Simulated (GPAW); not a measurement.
# antimonene monolayer: dipole along the normal against field, fitted and tested on a withheld row

System: antimonene monolayer, 2 Sb in the cell. Cell as run: a = 4.112, b = 4.112, c = 15.636 Å, angles 90.0, 90.0, 120.0°, 2 atoms. From the study “Antimonene monolayer in an electric field”.

Method: GPAW, PAW setups; layer in a repeated cell with vacuum, relaxation of atoms and in-plane cell; induced dipole against applied field (GPAW 26.7.0). Settings shared by all rows: cutoff 400 eV. The levels nearest the Fermi level on the mesh lie 1.30 eV apart, so the slab is gapped there: the smearing puts the Fermi level inside the gap, and from either face the ionisation energy is the work function plus 0.62 eV. Both are Kohn-Sham levels on the mesh, and semilocal gaps are too small, so the affinity tends to come out too large and the ionisation energy too small. The layer's cell and atoms come from the relaxation; spin-orbit coupling and temperature are left out.

The table, with one value held back:

```csv
field (V/Å),dipole along the normal (e·Å)
-0.2,-0.0733
-0.1,-0.0366
-0.05,-0.0183
0,0.0000
0.05,0.0183
0.1,0.0366
0.2,0.0733
0.3,?
```

Fit the rows given and predict the dipole along the normal at field = 0.3 V/Å.

**Law.** In a weak field the induced dipole is proportional to the field, so the points should lie on a straight line whose intercept is the permanent dipole. In symbols, p = c0 + c1 F, with dipole along the normal in e·Å.

**Fit.** Least squares on 7 rows: the means are -3.9651e-18 for F and 0 for the value; the sums about the means are Sxx = 0.105 and Sxy = 0.03847. So c1 = Sxy/Sxx = 0.366381 and c0 = 0 − c1 × (-3.9651e-18) = 0.

```csv
field (V/Å),computed,fit,computed − fit
-0.2,-0.0733,-0.07328,-0.00002
-0.1,-0.0366,-0.03664,0.00004
-0.05,-0.0183,-0.01832,0.00002
0,0.0000,0.00000,0.00000
0.05,0.0183,0.01832,-0.00002
0.1,0.0366,0.03664,-0.00004
0.2,0.0733,0.07328,0.00002
```

The slope, 0.366 e Å²/V, is the response of the cell; times 14.40 eV Å it is a polarisability volume α of 5.28 Å³. Over the cell's area of 14.64 Å², 4πα/A = 4.53 Å, which in a slab model is d (1 − 1/ε).

**Prediction.** At field = 0.3 V/Å the law predicts 0.10991 e·Å. The computed value is 0.1100 e·Å, 0.00009 above the prediction (0.1 % of it). The row lies beyond the fitted rows, so this is an extrapolation. The miss is 3.3 times the rms residual of the fit, 0.00003.

Wall times in the study that this comes from, which may hold more runs than are used here (GPAW, whole script, PBE, Sb, 2 atoms, k-mesh 9×9, cutoff 400 eV): 8 runs, 15 to 52 s each, on 1 thread of Arm Neoverse V2, shared host.

[Logs are printed without paths, hosts, clocks, repeated set-up lines and the standing remarks that a program may print on its own settings, such as how far it seeks lower states.]

[Hosts, paths, dates, database ids (printed as entryN), source tags and the programs' standing remarks are cut or masked in the printed files.]
